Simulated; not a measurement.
# GeS (puckered): the gap up the ladder of methods, part 2 of 2

Aim: the gap of GeS (puckered) at several levels of theory on one structure, with the time that each takes.

Density functionals, hybrids and G0W0, plane waves, PAW. Known limits of the many-body steps: finite bands, screening cutoff and k mesh; no spin-orbit coupling in G0W0.

So far. Step 3 (PBE+SOC on the 4×6×1 mesh): Over mesh and listed points the gap is 1.552 eV, from k = (0.400, 0.000, 0.000) to k = (0.000, 0.400, 0.000). The least direct gap found is 1.814 eV, at k = Γ. On the 4×6×1 mesh alone the same run gives 1.814 eV, so that mesh misses an edge of PBE+SOC: 1.814 − 1.552 = +0.262 eV. PBE+SOC against PBE: 1.552 − 1.585 = −0.033 eV, with the same mesh, set of files (read in its fully relativistic form for the spin-orbit run) and cutoff, and both edges at the same k points.

## Step 5: G0W0@PBE, 6×6×1 mesh, 865 empty bands, screening to 90 eV

G0W0 replaces the xc potential by a self-energy built once from the orbitals of the start. Levels are corrected in the window of bands that the input names, at points of the mesh.

This step: G0W0 on PBE, plane waves, PAW.

input.yaml reads:

```yaml
crystal:
  lattice:
    - [4.2775017456, 0.0, 0.0]
    - [0.0, 3.6898623799, 0.0]
    - [0.0, 0.0, 28.3]
  atoms:
    - { symbol: Ge, position: [0.1204438303, 0.25, 0.4549281133] }
    - { symbol: Ge, position: [0.6204438303, 0.75, 0.5450718867] }
    - { symbol: S, position: [0.5055561697, 0.75, 0.4617549208] }
    - { symbol: S, position: [1.0055561697, 0.25, 0.5382450792] }
  periodic: [true, true, false]
kpoints:
  mp_grid: { grid: [6, 6, 1] }
hamiltonian:
  xc: pbe
scf:
  occupations: { method: fixed }
  convergence: { dr2_threshold: 1.0e-10 }
gw:
  n_empty_bands: 865
  ecut_chi: 90.0
  qp_bands: [v2, c2]
  qp_kpoints: band_edges
  screening: { model: contour_deformation }
```

Run with:

```bash
$ dft run input.yaml --threads 3 --pin off --max-ram 92160MiB --backend cuda --events-out ev --progress --plain --runs-dir out --devices 1 --max-vram 13GiB
```

Numbers of over 12 decimals in the logs are rounded to 6 here.

The program printed:

```text
GPUs: using 1 of 1 available (devices: 1).
[...]
GPU FFT provider: cuFFT
GPU libraries: cuBLAS 13.8.2, cuFFT 12.4.0, cuSOLVER 12.3.4
Crystal: 4 atoms, lattice volume = 446.670 Å³
Basis set: ecut = 420 eV, 8765 PW (Γ)
Bands: 24, of which v1, the nominal top of the filled ones, is band 20 counted from 1 (19 counted from 0)
Symmetry: 4 space group operations
[...]
k-points: 16 of 36 (time reversal used)
[...]
1    22     -1.9113    -8.5757    -3.8088   -12.9467  0.7393    -1.3395    -1.3492  root
[...]
12    19     -5.2632   -15.8076     0.7891   -14.4592  0.7362    -5.8301    -5.8225  root
    12    20     -5.2632   -15.8076     0.7891   -14.4592  0.7362    -5.8301    -5.8225  root
    12    21     -2.6312    -9.4187    -3.2606   -13.1591  0.7512    -2.1460    -2.1514  root
    12    22     -2.6312    -9.4187    -3.2606   -13.1591  0.7512    -2.1460    -2.1514  root
[key lines of the parts left out:]
SCF converged after 9 iterations
Free energy (F): -10395.026153 eV
Fermi energy:    -4.946377 eV
```

Run time: 79 s. Hardware: 1 × NVIDIA H100 80GB HBM3 (shared by 6 runs) with 3 threads of AMD EPYC 7R13 (Zen 3), shared host; peak memory 4.9 GiB.

Numbers from this step:

```yaml
bands_summed: 885
plane_waves_in_the_screening_matrix: 885
g0w0_gap_over_the_corrected_points: 2.678 eV
k_of_the_valence_top: 0.3333, 0, 0
k_of_the_conduction_bottom: 0, 0, 0
starting_gap_on_the_mesh: 1.752 eV
z_at_the_valence_top: 0.7339
z_at_the_conduction_bottom: 0.7680
least_direct_g0w0_gap_over_the_corrected_points: 2.826 eV
```

Over 11 of 16 irreducible mesh points the G0W0 gap is 2.678 eV, from k = (0.333, 0.000, 0.000) to k = Γ. The PBE gap of this run on the mesh is 1.752 eV. The two states that bound the G0W0 gap lie that far apart at the start, so the correction of the gap is 2.678 − 1.752 = +0.926 eV.

## Step 6: Gap and time by level

Each gap is the least one over the points named; times are wall times on shared hosts, not benchmarks. A G0W0 time includes the run's own self-consistent start. Runs with listed points see these and the mesh alone, so an edge that moves elsewhere is missed. Rows marked * are further runs, not shown as steps, whose inputs differ from the G0W0 step on the same start in the columns given; solver thresholds can differ too.

| level | mesh | files, cutoff | bands summed, screening | points | gap (eV) | valence top | conduction bottom | least direct gap (eV) | time |
| --- | --- | --- | --- | --- | --- | --- | --- | --- | --- |
| PBE | 4×6×1 | soft_2 PAW, 420 eV | - | mesh and path | 1.585 | (0.400, 0.000, 0.000) | (0.000, 0.400, 0.000) | 1.818 | 6 s |
| PBE+SOC | 4×6×1 | soft_2 PAW, 420 eV | - | mesh and listed points | 1.552 | (0.400, 0.000, 0.000) | (0.000, 0.400, 0.000) | 1.814 | 11 s |
| HSE06 | 4×6×1 | soft_2 PAW, 420 eV | - | mesh and listed points | 2.198 | (0.400, 0.000, 0.000) | (0.000, 0.400, 0.000) | 2.548 | 28 s |
| G0W0@PBE* | 6×6×1 | soft_2 PAW, 420 eV | 378, 50 eV | 11 of 16 irreducible mesh points | 2.515 | (0.333, 0.000, 0.000) | Γ | 2.673 | 42 s |
| G0W0@PBE | 6×6×1 | soft_2 PAW, 420 eV | 885, 90 eV | 11 of 16 irreducible mesh points | 2.678 | (0.333, 0.000, 0.000) | Γ | 2.826 | 79 s |

## Step 7: Outcome

| Item | Value |
| --- | --- |
| PBE, over mesh and path | 1.585 eV |
| PBE+SOC, over mesh and listed points | 1.552 eV |
| HSE06, over mesh and listed points | 2.198 eV |
| G0W0@PBE (885 bands, 6×6×1), over 11 of 16 irreducible mesh points | 2.678 eV |
| known limits | finite bands, screening cutoff and k mesh; no spin-orbit coupling in G0W0 |

What this shows: The rows run from 1.552 eV (PBE+SOC) to 2.678 eV (G0W0@PBE (885 bands, 6×6×1)). They differ in mesh, bands and screening cutoff of G0W0 and the points over which the gap was sought as well as in level, so only pairs that share these are like for like. PBE+SOC against PBE: 1.552 − 1.585 = −0.033 eV, with the same mesh, set of files (read in its fully relativistic form for the spin-orbit run) and cutoff, and both edges at the same k points. The spin-orbit run sees mesh and listed points alone, so its gap is an upper bound: the coupling can move an edge off these points, the more so as this crystal has no centre of inversion, and the change over the zone, its sign included where it is small, is not known. HSE06 against PBE: 2.198 − 1.585 = +0.613 eV, with the same mesh, files and cutoff, and both edges at the same k points. G0W0@PBE (885 bands, 6×6×1) moves the gap of its own start on the mesh by 2.678 − 1.752 = +0.926 eV, between the same two levels. Over mesh and path, PBE puts the valence top at k = (0.400, 0.000, 0.000) and conduction bottom at k = (0.000, 0.400, 0.000), where no G0W0 correction was computed. The G0W0 gap over the whole zone is therefore not known from this run; at its settings it can only be equal to or under the 2.678 eV found, and no correction is carried over from another point. For the start itself the gap is 1.585 eV over mesh and path and 1.752 eV on the mesh of the G0W0 run, in runs that differ in mesh (4×6×1 and 6×6×1). What spin-orbit coupling does to the G0W0 levels was not computed, so no sum with the G0W0 gap is formed. For G0W0@PBE: from 378 bands and 50 eV to 885 bands and 90 eV the gap moves by 2.678 − 2.515 = +0.163 eV; bands and screening cutoff rise together, so their parts are not told apart. Two runs can't test a law of convergence, so the limit is not known. The G0W0 runs are scalar-relativistic. No pair of G0W0 runs that differ in the mesh alone is shown (6×6×1 is a supercell whose nearest images lie 22 Å apart), so the error from the mesh is not known here. G0W0 is shown with one set of atomic data (soft_2 PAW), so the error from the files is not known here.

[Paths, hosts, dates, memory and timing lines, banners, echoed tables and standing remarks are left out of the program output.]

[Logs are printed without paths, hosts, clocks, repeated set-up lines and the standing remarks that a program may print on its own settings, such as how far it seeks lower states.]

[Runs of the session that timed out or met a known fault of the program may be left out.]

[Cells called generated may have been cut or substituted from an entry of the Crystallography Open Database or the Materials Project.]

[Hosts, paths, dates, database ids (printed as entryN), source tags and the programs' standing remarks are cut or masked in the printed files.]
